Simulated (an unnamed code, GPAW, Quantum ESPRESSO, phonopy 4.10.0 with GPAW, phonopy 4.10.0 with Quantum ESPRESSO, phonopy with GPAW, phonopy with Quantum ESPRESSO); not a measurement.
# BeSi3 (Pm-3m): converging finite-displacement phonons

Aim: how the phonons of BeSi3 (Pm-3m) from displaced cells move with one setting.

Main program and level: Quantum ESPRESSO 7.5; DFT LDA, plane waves, GBRV ultrasoft pseudopotentials (first level).

The structure was built from a prototype and need not be the compound's stable phase.

## Step 1: Set-up

Symmetry: Pm-3m, No. 221, cubic system. Conventional cell: a = 3.706 Å, b = 3.706 Å, c = 3.706 Å, α = 90.00°, β = 90.00°, γ = 90.00°. Be has 12 Si at 2.62 Å nearest. Nearest to Si lie 4 Be at 2.62 Å and 8 Si at 2.62 Å. Farther neighbours are not listed.

## Step 2: A probe with smearing

A cheap run with smearing and empty bands tells whether the crystal has a gap, which sets the smearing width and the k meshes later on.

This step: DFT LDA, scalar-relativistic, plane waves, PAW; PAW set soft_1 (unnamed code).

input.yaml

```yaml
crystal:
  lattice:
    - [3.70551891, 0.0, 0.0]
    - [0.0, 3.70551891, 0.0]
    - [0.0, 0.0, 3.70551891]
  atoms:
    - { symbol: Be, position: [0.0, 0.0, 0.0] }
    - { symbol: Si, position: [0.0, 0.5, 0.5] }
    - { symbol: Si, position: [0.5, 0.0, 0.5] }
    - { symbol: Si, position: [0.5, 0.5, 0.0] }
kpoints:
  mp_grid: { grid: [6, 6, 6] }
hamiltonian:
  xc: lda
  pseudopotentials: { kind: paw, paw: { folder: soft_1 }, xc_functional: pbe }
scf:
  occupations: { method: gaussian, width: 0.1 }
output:
  forces: true
  stress: true
  eigenvalues: true
```

Command:

```sh
$ dft run input.yaml --threads 4 --pin off --max-ram 9216MiB --backend cpu --events-out ev --progress --plain --runs-dir out
```

Numbers of over 12 decimals in the logs are rounded to 6 here.

The program printed:

```text
Engine: dft, aarch64-unknown-linux-gnu
Pseudopotentials: kind: paw
Pseudopotential: Be, paw, valence charge 2, recommended cutoff 420 eV (normal), soft_1/Be.paw
Pseudopotential: Si, paw, valence charge 4, recommended cutoff 420 eV (normal), soft_1/Si.paw
Functional definition: SPW92
  exchange = slater_x
  correlation = pw_c
Crystal: 4 atoms, lattice volume = 50.880 Å³
Basis set: ecut = 420 eV, 1021 PW (Γ)
Bands: 11, of which v1, the nominal top of the filled ones, is band 7 counted from 1 (6 counted from 0)
Symmetry: 48 space group operations
Space group: Pm-3m (ITA 221), of the structure as read, at distance tolerance 3.7e-5 Å
k-points: 20 of 216
Non-local potential: Be, projectors of the file, l = 0: 2, l = 1: 2, l = 2: 1
Non-local potential: Si, projectors of the file, l = 0: 2, l = 1: 2, l = 2: 1
PAW form: soft (Blöchl's): semilocal exchange-correlation on the pseudo side does not see the compensation charge
[...]
E_smearing   = -0.003567  (= −TS)
  E_closure    = -0.000000  (closes the sum)
  Σ components = -1912.408864   (vs F -1912.408864, Δ=0.00e0)
--- Forces (eV/Å), atoms counted from 1 ---
  atom   1  Be    -0.00000000     0.00000000    -0.00000000
  atom   2  Si     0.00000000     0.00000000    -0.00000000
  atom   3  Si     0.00000000     0.00000000     0.00000000
  atom   4  Si    -0.00000000    -0.00000000     0.00000000
  max |Σ_I F_I| component: 1.04e-31 eV/Å
--- Stress (GPa, compression-positive) ---
       -3.172482      -0.000000       0.000000
       -0.000000      -3.172482       0.000000
        0.000000       0.000000      -3.172482
  P = ⅓ Tr σ = -3.1725 GPa (-31.725 kbar)
--- Band table (eV; the first three rows and the last of 20) ---
  k-point 0: bands = [... 3 lower, 5.3815, 6.5823, 6.5823, 8.7693, 14.5195, 14.5195, 14.5195, 14.9621]
  k-point 1: bands = [... 3 lower, 5.6543, 6.8555, 8.0610, 10.2998, 12.2936, 12.2936, 13.1529, 13.9654]
  k-point 2: bands = [... 3 lower, 6.4629, 7.6492, 8.8254, 9.8681, 9.8681, 11.0673, 12.2683, 14.1046]
  k-point 19: bands = [... 3 lower, 2.9277, 3.9304, 3.9304, 3.9304, 7.2543, 20.1517, 20.1517, 20.4232]
[key lines of the parts left out:]
SCF converged after 6 iterations
Free energy (F): -1912.408864 eV
Fermi energy:    10.349630 eV
```

Elapsed: 0.93 s, on 4 threads of Arm Neoverse V1, shared host; peak memory 0.26 GiB; 1.6 s of CPU time.

Numbers from this step:

| Item | Value |
| --- | --- |
| pressure | -3.172 GPa |
| volume per atom | 12.72 Å³ |
| gap on the k-mesh | 0 eV |

No gap opens on this mesh, so smearing is kept; the start stands at -3.2 GPa.

## Step 3: The level's own cell, Quantum ESPRESSO LDA

A level has its own equilibrium cell, which is sought here; levels that aren't relaxed below take the first one's cell. Plane waves with GBRV ultrasoft potentials: the basis doesn't move with the atoms and converges with the cutoff.

This step: DFT LDA, plane waves, GBRV ultrasoft pseudopotentials (Quantum ESPRESSO 7.5).

relax.py

```python
import os
import numpy as np
from ase.io import read, write
from ase.calculators.espresso import Espresso, EspressoProfile
from ase.constraints import FixSymmetry
from ase.optimize import BFGS
from ase.filters import FrechetCellFilter

def calculator(label):
    return Espresso(profile=EspressoProfile(command='mpirun -n 4 pw.x -nk 4', pseudo_dir=os.path.abspath('pseudo')), directory=label,
                    pseudopotentials={'Be': 'Be.upf', 'Si': 'Si.upf'}, kpts=(12, 12, 12),
                    input_data=dict(ecutwfc=61.0, ecutrho=366.0, occupations='smearing', smearing='fd', degauss=0.00735, conv_thr=1e-10,
                                    mixing_beta=0.7, electron_maxstep=200, tprnfor=True, tstress=True, disk_io='none'))

atoms = read('POSCAR')
atoms.set_constraint(FixSymmetry(atoms, symprec=1e-3))
atoms.calc = calculator('relax')
opt = BFGS(FrechetCellFilter(atoms), trajectory='relax.traj')
if not opt.run(fmax=0.002, steps=80):
    raise RuntimeError('relaxation not converged')
print('cell', atoms.cell.cellpar().round(4), 'volume per atom', round(atoms.get_volume() / len(atoms), 4))
```

POSCAR

```
Be Si
 1.0000000000000000
     3.7055189099999999    0.0000000000000000    0.0000000000000000
     0.0000000000000000    3.7055189099999999    0.0000000000000000
     0.0000000000000000    0.0000000000000000    3.7055189099999999
 Be  Si 
   1   3
Direct
  0.0000000000000000  0.0000000000000000  0.0000000000000000
  0.0000000000000000  0.5000000000000000  0.5000000000000000
  0.5000000000000000  0.0000000000000000  0.5000000000000000
  0.5000000000000000  0.5000000000000000  0.0000000000000000
```

Command:

```sh
$ python relax.py
```

The program printed:

```text
[clock times left out]
Step          Energy          fmax
BFGS:    0     -772.215948        0.251390
BFGS:    1     -772.218548        0.231740
BFGS:    2     -772.232736        0.008880
BFGS:    3     -772.232758        0.000294
cell [ 3.6646  3.6646  3.6646 90.     90.     90.    ] volume per atom 12.3036
```

Relaxation path:

| step | energy less that of the first step (eV) | volume (Å³) |
| --- | --- | --- |
| 1 | 0.0000 | 50.88 |
| 2 | -0.0026 | 50.74 |
| 3 | -0.0168 | 49.16 |
| 4 | -0.0168 | 49.21 |

| conventional cell, symmetrised | before | after | change |
| --- | --- | --- | --- |
| a (Å) | 3.706 | 3.665 | -1.1 % |
| b (Å) | 3.706 | 3.665 | -1.1 % |
| c (Å) | 3.706 | 3.665 | -1.1 % |
| volume (Å³/atom) | 12.72 | 12.30 | -3.3 % |

The relaxed structure:

```cif
data_structure
_symmetry_space_group_name_H-M 'P 1'
_symmetry_Int_Tables_number 1
_cell_length_a 3.6646
_cell_length_b 3.6646
_cell_length_c 3.6646
_cell_angle_alpha 90.000
_cell_angle_beta 90.000
_cell_angle_gamma 90.000
_cell_volume 49.21
loop_
_atom_site_label
_atom_site_type_symbol
_atom_site_fract_x
_atom_site_fract_y
_atom_site_fract_z
_atom_site_occupancy
Be1 Be 0.00000 0.00000 0.00000 1
Si2 Si 0.00000 0.50000 0.50000 1
Si3 Si 0.50000 0.00000 0.50000 1
Si4 Si 0.50000 0.50000 0.00000 1
```

Numbers from this step:

* volume per atom: 12.30 Å³

The cutoff is raised for this step, since the stress converges more slowly than the forces and a low one would shrink the cell.

## Step 4: Displaced cells, Quantum ESPRESSO LDA (own cell)

At the zone centre all cells move alike, so single atoms of the unit cell are moved, by 0.02 Å along the few directions that symmetry leaves unlike. A plane-wave run of another program serves as the yardstick of the series.

forces.py

```python
import os
import numpy as np
from ase.io import read, write
from ase.calculators.espresso import Espresso, EspressoProfile
from glob import glob

def calculator(label):
    return Espresso(profile=EspressoProfile(command='mpirun -n 4 pw.x -nk 4', pseudo_dir=os.path.abspath('pseudo')), directory=label,
                    pseudopotentials={'Be': 'Be.upf', 'Si': 'Si.upf'}, kpts=(12, 12, 12),
                    input_data=dict(ecutwfc=45.0, ecutrho=270.0, occupations='smearing', smearing='fd', degauss=0.00735, conv_thr=1e-10,
                                    mixing_beta=0.7, electron_maxstep=200, tprnfor=True, tstress=False, disk_io='none'))

forces = []
for name in sorted(glob('POSCAR-*')):
    atoms = read(name, format='vasp')
    atoms.calc = calculator(name.replace('POSCAR', 'disp'))
    forces.append(atoms.get_forces())
    print(name, 'energy', round(atoms.get_potential_energy(), 6), 'eV  largest force', round(float(abs(forces[-1]).max()), 5), 'eV/A', flush=True)
np.save('forces.npy', np.array(forces))
```

POSCAR

```
Be Si
 1.0000000000000000
     3.6646320999999995    0.0000000000000000    0.0000000000000000
     0.0000000000000000    3.6646320999999995    0.0000000000000000
     0.0000000000000000    0.0000000000000000    3.6646320999999995
 Be  Si 
   1   3
Direct
  0.0000000000000000  0.0000000000000000  0.0000000000000000
  0.0000000000000000  0.5000000000000000  0.5000000000000000
  0.5000000000000000  0.0000000000000000  0.5000000000000000
  0.5000000000000000  0.5000000000000000  0.0000000000000000
```

displace.py

```python
import phonopy
from phonopy.interface.calculator import read_crystal_structure, write_supercells_with_displacements

cell, info = read_crystal_structure('POSCAR', interface_mode='vasp')
ph = phonopy.Phonopy(cell, supercell_matrix=[1, 1, 1], primitive_matrix='P')
ph.generate_displacements(distance=0.02)
write_supercells_with_displacements('vasp', ph.supercell, ph.supercells_with_displacements)
ph.save('phonopy_disp.yaml')
print(len(ph.supercells_with_displacements), 'displaced supercells of', len(ph.supercell), 'atoms')
```

Command:

```sh
$ python displace.py
$ python forces.py
```

The program printed:

```text
POSCAR-001 energy -772.23191 eV  largest force 0.04615 eV/A
POSCAR-002 energy -772.231309 eV  largest force 0.06704 eV/A
```

The largest force components lie between 0.046 and 0.067 eV/Å. The forces are taken at 45 Ry, well under the cutoff of the relaxation, so they carry a larger basis error.

## Step 5: Force constants by phonopy, Quantum ESPRESSO LDA (own cell)

Forces over shifts give the constants, symmetry fills in the rest, and the drift of the forces is removed so that the acoustic modes vanish at Γ.

phonons.py

```python
import numpy as np
import phonopy

ph = phonopy.load('phonopy_disp.yaml', produce_fc=False, is_nac=False)
f = np.load('forces.npy')
ph.forces = f - f.mean(axis=1, keepdims=True)
ph.produce_force_constants()
ph.symmetrize_force_constants()
ph.run_qpoints([[0, 0, 0]])
print('THz', np.round(ph.qpoints.frequencies[0], 3))
ph.set_irreps([0, 0, 0], degeneracy_tolerance=0.05)
ph.show_irreps()
```

Command:

```sh
$ python phonons.py
```

The program printed:

```text
THz [-3.201 -3.201 -3.201 -1.653 -1.653 -1.653 -0.    -0.     0.    10.428
 10.428 10.428]

-------------------------------
  Irreducible representations
-------------------------------
q-point: [0. 0. 0.]
Point group: m-3m
Point group at q-point: m-3m

Original rotation matrices:

     1         2         3         4         5         6
 --------  --------  --------  --------  --------  --------
  1  0  0  -1  0  0   0 -1  0   0  1  0  -1  0  0   1  0  0
  0  1  0   0 -1  0   1  0  0  -1  0  0   0 -1  0   0  1  0
  0  0  1   0  0 -1   0  0  1   0  0 -1   0  0  1   0  0 -1

     7         8         9        10        11        12
 --------  --------  --------  --------  --------  --------
  0  1  0   0 -1  0   1  0  0  -1  0  0   0 -1  0   0  1  0
 -1  0  0   1  0  0   0 -1  0   0  1  0  -1  0  0   1  0  0
  0  0  1   0  0 -1   0  0 -1   0  0  1   0  0 -1   0  0  1

    13        14        15        16        17        18
 --------  --------  --------  --------  --------  --------
 -1  0  0   1  0  0   0  1  0   0 -1  0   0  0  1   0  0 -1
  0  1  0   0 -1  0   1  0  0  -1  0  0   1  0  0  -1  0  0
  0  0 -1   0  0  1   0  0 -1   0  0  1   0  1  0   0 -1  0

    19        20        21        22        23        24
 --------  --------  --------  --------  --------  --------
  0  0  1   0  0 -1   0  0  1   0  0 -1   0  0  1   0  0 -1
  0 -1  0   0  1  0  -1  0  0   1  0  0   0  1  0   0 -1  0
  1  0  0  -1  0  0   0 -1  0   0  1  0  -1  0  0   1  0  0

    25        26        27        28        29        30
 --------  --------  --------  --------  --------  --------
  0  0 -1   0  0  1   0  0 -1   0  0  1   0  0 -1   0  0  1
  1  0  0  -1  0  0   0 -1  0   0  1  0  -1  0  0   1  0  0
  0 -1  0   0  1  0  -1  0  0   1  0  0   0  1  0   0 -1  0

    31        32        33        34        35        36
 --------  --------  --------  --------  --------  --------
  0  0 -1   0  0  1   0  1  0   0 -1  0   1  0  0  -1  0  0
[...]
37        38        39        40        41        42
 --------  --------  --------  --------  --------  --------
[...]
43        44        45        46        47        48
 --------  --------  --------  --------  --------  --------
[...]
Transformation matrix:

 1.000  0.000  0.000
 0.000  1.000  0.000
 0.000  0.000  1.000

Rotation matrices after transformation matrix:

     E         i        C4        S4       C4^2       sgh
 --------  --------  --------  --------  --------  --------
[...]
C4        S4       C4^2       sgh       C2        sgd
 --------  --------  --------  --------  --------  --------
[...]
C4^2       sgh       C2        sgd       C3        S6
 --------  --------  --------  --------  --------  --------
[...]
C2        sgd       C3        S6        C4        S4
 --------  --------  --------  --------  --------  --------
[...]
C3        S6        C2        sgd       C3        S6
 --------  --------  --------  --------  --------  --------
[...]
C4        S4        C3        S6        C4        S4
 --------  --------  --------  --------  --------  --------
[...]
0  1  0   0 -1  0   0  0  1   0  0 -1   0  0  1   0  0 -1
  1  0  0  -1  0  0   1  0  0  -1  0  0   0 -1  0   0  1  0

    C3        S6        C2        sgd       C3        S6
 --------  --------  --------  --------  --------  --------
  0 -1  0   0  1  0  -1  0  0   1  0  0   0 -1  0   0  1  0
  0  0  1   0  0 -1   0  0  1   0  0 -1   0  0 -1   0  0  1
 -1  0  0   1  0  0   0  1  0   0 -1  0   1  0  0  -1  0  0

    C2        sgd       C3        S6        C4        S4
 --------  --------  --------  --------  --------  --------
 -1  0  0   1  0  0   0  1  0   0 -1  0   1  0  0  -1  0  0
  0  0 -1   0  0  1   0  0 -1   0  0  1   0  0 -1   0  0  1
  0 -1  0   0  1  0  -1  0  0   1  0  0   0  1  0   0 -1  0

Character table:

  1 (  -3.201): T1u
    ( 3,   0.0) ( 3, 180.0) ( 1,   0.0) ( 1, 180.0) ( 1, 180.0) ( 1,   0.0)
    ( 1,   0.0) ( 1, 180.0) ( 1, 180.0) ( 1,   0.0) ( 1, 180.0) ( 1,   0.0)
    ( 1, 180.0) ( 1,   0.0) ( 1, 180.0) ( 1,   0.0) ( 0,   0.0) ( 0,   0.0)
    ( 1, 180.0) ( 1,   0.0) ( 0,   0.0) ( 0,   0.0) ( 1,   0.0) ( 1, 180.0)
    ( 0,   0.0) ( 0,   0.0) ( 1, 180.0) ( 1,   0.0) ( 0,   0.0) ( 0,   0.0)
    ( 1,   0.0) ( 1, 180.0) ( 0,   0.0) ( 0,   0.0) ( 1,   0.0) ( 1, 180.0)
    ( 0,   0.0) ( 0,   0.0) ( 1, 180.0) ( 1,   0.0) ( 0,   0.0) ( 0,   0.0)
    ( 1, 180.0) ( 1,   0.0) ( 0,   0.0) ( 0,   0.0) ( 1,   0.0) ( 1, 180.0)

  4 (  -1.653): T2u
    ( 3,   0.0) ( 3, 180.0) ( 1, 180.0) ( 1,   0.0) ( 1, 180.0) ( 1,   0.0)
    ( 1, 180.0) ( 1,   0.0) ( 1, 180.0) ( 1,   0.0) ( 1,   0.0) ( 1, 180.0)
    ( 1, 180.0) ( 1,   0.0) ( 1,   0.0) ( 1, 180.0) ( 0,   0.0) ( 0,   0.0)
    ( 1,   0.0) ( 1, 180.0) ( 0,   0.0) ( 0,   0.0) ( 1, 180.0) ( 1,   0.0)
    ( 0,   0.0) ( 0,   0.0) ( 1,   0.0) ( 1, 180.0) ( 0,   0.0) ( 0,   0.0)
    ( 1, 180.0) ( 1,   0.0) ( 0,   0.0) ( 0,   0.0) ( 1, 180.0) ( 1,   0.0)
    ( 0,   0.0) ( 0,   0.0) ( 1,   0.0) ( 1, 180.0) ( 0,   0.0) ( 0,   0.0)
    ( 1,   0.0) ( 1, 180.0) ( 0,   0.0) ( 0,   0.0) ( 1, 180.0) ( 1,   0.0)

  7 (  -0.000): T1u
[...]
10 (  10.428): T1u
    ( 3,   0.0) ( 3, 180.0) ( 1,   0.0) ( 1, 180.0) ( 1, 180.0) ( 1,   0.0)
    ( 1,   0.0) ( 1, 180.0) ( 1, 180.0) ( 1,   0.0) ( 1, 180.0) ( 1,   0.0)
    ( 1, 180.0) ( 1,   0.0) ( 1, 180.0) ( 1,   0.0) ( 0,   0.0) ( 0,   0.0)
    ( 1, 180.0) ( 1,   0.0) ( 0,   0.0) ( 0,   0.0) ( 1,   0.0) ( 1, 180.0)
    ( 0,   0.0) ( 0,   0.0) ( 1, 180.0) ( 1,   0.0) ( 0,   0.0) ( 0,   0.0)
    ( 1,   0.0) ( 1, 180.0) ( 0,   0.0) ( 0,   0.0) ( 1,   0.0) ( 1, 180.0)
    ( 0,   0.0) ( 0,   0.0) ( 1, 180.0) ( 1,   0.0) ( 0,   0.0) ( 0,   0.0)
    ( 1, 180.0) ( 1,   0.0) ( 0,   0.0) ( 0,   0.0) ( 1,   0.0) ( 1, 180.0)
```

Numbers from this step:

| Item | Value |
| --- | --- |
| highest optical zone-centre mode (no LO-TO term) | 347.9 cm⁻¹ |
| lowest optical zone-centre mode | -106.8 cm⁻¹ |

No LO-TO term; unit eigenvectors of the mass-weighted matrix. The modes at Γ (shares of kinetic energy by element, %) (negative means imaginary):

```
mode  frequency (cm⁻¹)  symmetry  Be %  Si %
   1            -106.8       T1u    71    29
   2            -106.8       T1u    71    29
   3            -106.8       T1u    71    29
   4             -55.1       T2u     0   100
   5             -55.1       T2u     0   100
   6             -55.1       T2u     0   100
   7               0.0       T1u    10    90
   8               0.0       T1u    10    90
   9               0.0       T1u    10    90
  10             347.9       T1u    20    80
  11             347.9       T1u    20    80
  12             347.9       T1u    20    80
```

Displacements in mode 2 (-106.8 cm⁻¹), the largest set to 1:
```
Be1  0.02  0.10  1.00
Si2 -0.01  0.00  0.02
Si3  0.00 -0.03  0.02
Si4  0.00  0.00 -0.36
```

Displacements in mode 12 (347.9 cm⁻¹), the largest set to 1:
```
Be1  0.00  0.01  1.00
Si2  0.00  0.00 -0.57
Si3  0.00  0.01 -0.57
Si4  0.00  0.00  0.81
```

The lowest optical mode at Γ is imaginary, 107i cm⁻¹.

## Step 6: Forces on displaced atoms, cutoff 800 eV

The cutoff sets the plane-wave basis or, with atomic orbitals, the real-space grid on which the energy ripples as atoms move; second derivatives magnify both errors, so it is scanned. Plane waves don't move with the atoms and converge with the cutoff; the PAW setups add fixed atomic parts.

This step: DFT LDA, scalar-relativistic, plane waves, GPAW PAW setups (GPAW 26.7.0).

forces.py

```python
import os
import numpy as np
from ase.io import read, write
from gpaw import GPAW, PW, FermiDirac
from glob import glob
from ase.parallel import parprint, world

def calculator(label):
    return GPAW(mode=PW(800), xc='LDA', kpts={'size': (12, 12, 12), 'gamma': True}, occupations=FermiDirac(0.1),
                convergence={'forces': 1e-4, 'density': 1e-7}, maxiter=200, txt=label + '.txt')

forces = []
for name in sorted(glob('POSCAR-*')):
    atoms = read(name, format='vasp')
    atoms.calc = calculator(name.replace('POSCAR', 'disp'))
    forces.append(atoms.get_forces())
    parprint(name, 'energy', round(atoms.get_potential_energy(), 6), 'eV  largest force', round(float(abs(forces[-1]).max()), 5), 'eV/A', flush=True)
if world.rank == 0:
    np.save('forces.npy', np.array(forces))
```

POSCAR is that of step 4.

displace.py is that of step 4.

Command:

```sh
$ python displace.py
$ mpirun -n 4 gpaw python forces.py
```

The program printed:

```text
POSCAR-001 energy -20.249022 eV  largest force 0.04679 eV/A
POSCAR-002 energy -20.248415 eV  largest force 0.0684 eV/A
```

The largest force components lie between 0.047 and 0.068 eV/Å.

## Step 7: From forces to phonons, cutoff 800 eV

phonons.py is that of step 5.

Command:

```sh
$ python phonons.py
```

The program printed:

```text
THz [-3.104 -3.104 -3.104 -1.63  -1.63  -1.63   0.     0.     0.    10.536
 10.536 10.536]

-------------------------------
  Irreducible representations
-------------------------------
q-point: [0. 0. 0.]
Point group: m-3m
Point group at q-point: m-3m

Original rotation matrices:

     1         2         3         4         5         6
 --------  --------  --------  --------  --------  --------
  1  0  0  -1  0  0   0 -1  0   0  1  0  -1  0  0   1  0  0
  0  1  0   0 -1  0   1  0  0  -1  0  0   0 -1  0   0  1  0
  0  0  1   0  0 -1   0  0  1   0  0 -1   0  0  1   0  0 -1

     7         8         9        10        11        12
 --------  --------  --------  --------  --------  --------
[...]
13        14        15        16        17        18
 --------  --------  --------  --------  --------  --------
[...]
37        38        39        40        41        42
[...]
43        44        45        46        47        48
[...]
Transformation matrix:

 1.000  0.000  0.000
 0.000  1.000  0.000
 0.000  0.000  1.000
[...]
C4^2       sgh       C2        sgd       C3        S6
[...]
C2        sgd       C3        S6        C4        S4
[...]
C3        S6        C2        sgd       C3        S6
[...]
C4        S4        C3        S6        C4        S4
[...]
C3        S6        C2        sgd       C3        S6
 --------  --------  --------  --------  --------  --------
[...]
C2        sgd       C3        S6        C4        S4
 --------  --------  --------  --------  --------  --------
[...]
0  0 -1   0  0  1   0  0 -1   0  0  1   0  0 -1   0  0  1
  0 -1  0   0  1  0  -1  0  0   1  0  0   0  1  0   0 -1  0

Character table:

  1 (  -3.104): T1u
    ( 3,   0.0) ( 3, 180.0) ( 1,   0.0) ( 1, 180.0) ( 1, 180.0) ( 1,   0.0)
    ( 1,   0.0) ( 1, 180.0) ( 1, 180.0) ( 1,   0.0) ( 1, 180.0) ( 1,   0.0)
    ( 1, 180.0) ( 1,   0.0) ( 1, 180.0) ( 1,   0.0) ( 0,   0.0) ( 0,   0.0)
[...]
4 (  -1.630): T2u
[...]
7 (  -0.000): T1u
[...]
10 (  10.536): T1u
[...]
( 0,   0.0) ( 0,   0.0) ( 1, 180.0) ( 1,   0.0) ( 0,   0.0) ( 0,   0.0)
    ( 1, 180.0) ( 1,   0.0) ( 0,   0.0) ( 0,   0.0) ( 1,   0.0) ( 1, 180.0)
```

The highest optical mode goes from 348 cm⁻¹ in the first run to 351 cm⁻¹ in the same cell.

(Part 1 of 3 ends here.)

[Host names and launcher messages were left out of these logs when they were recorded.]

[Logs are printed without paths, hosts, clocks, repeated set-up lines and the standing remarks that a program may print on its own settings, such as how far it seeks lower states.]

[Hosts, paths, dates, database ids (printed as entryN), source tags and the programs' standing remarks are cut or masked in the printed files.]
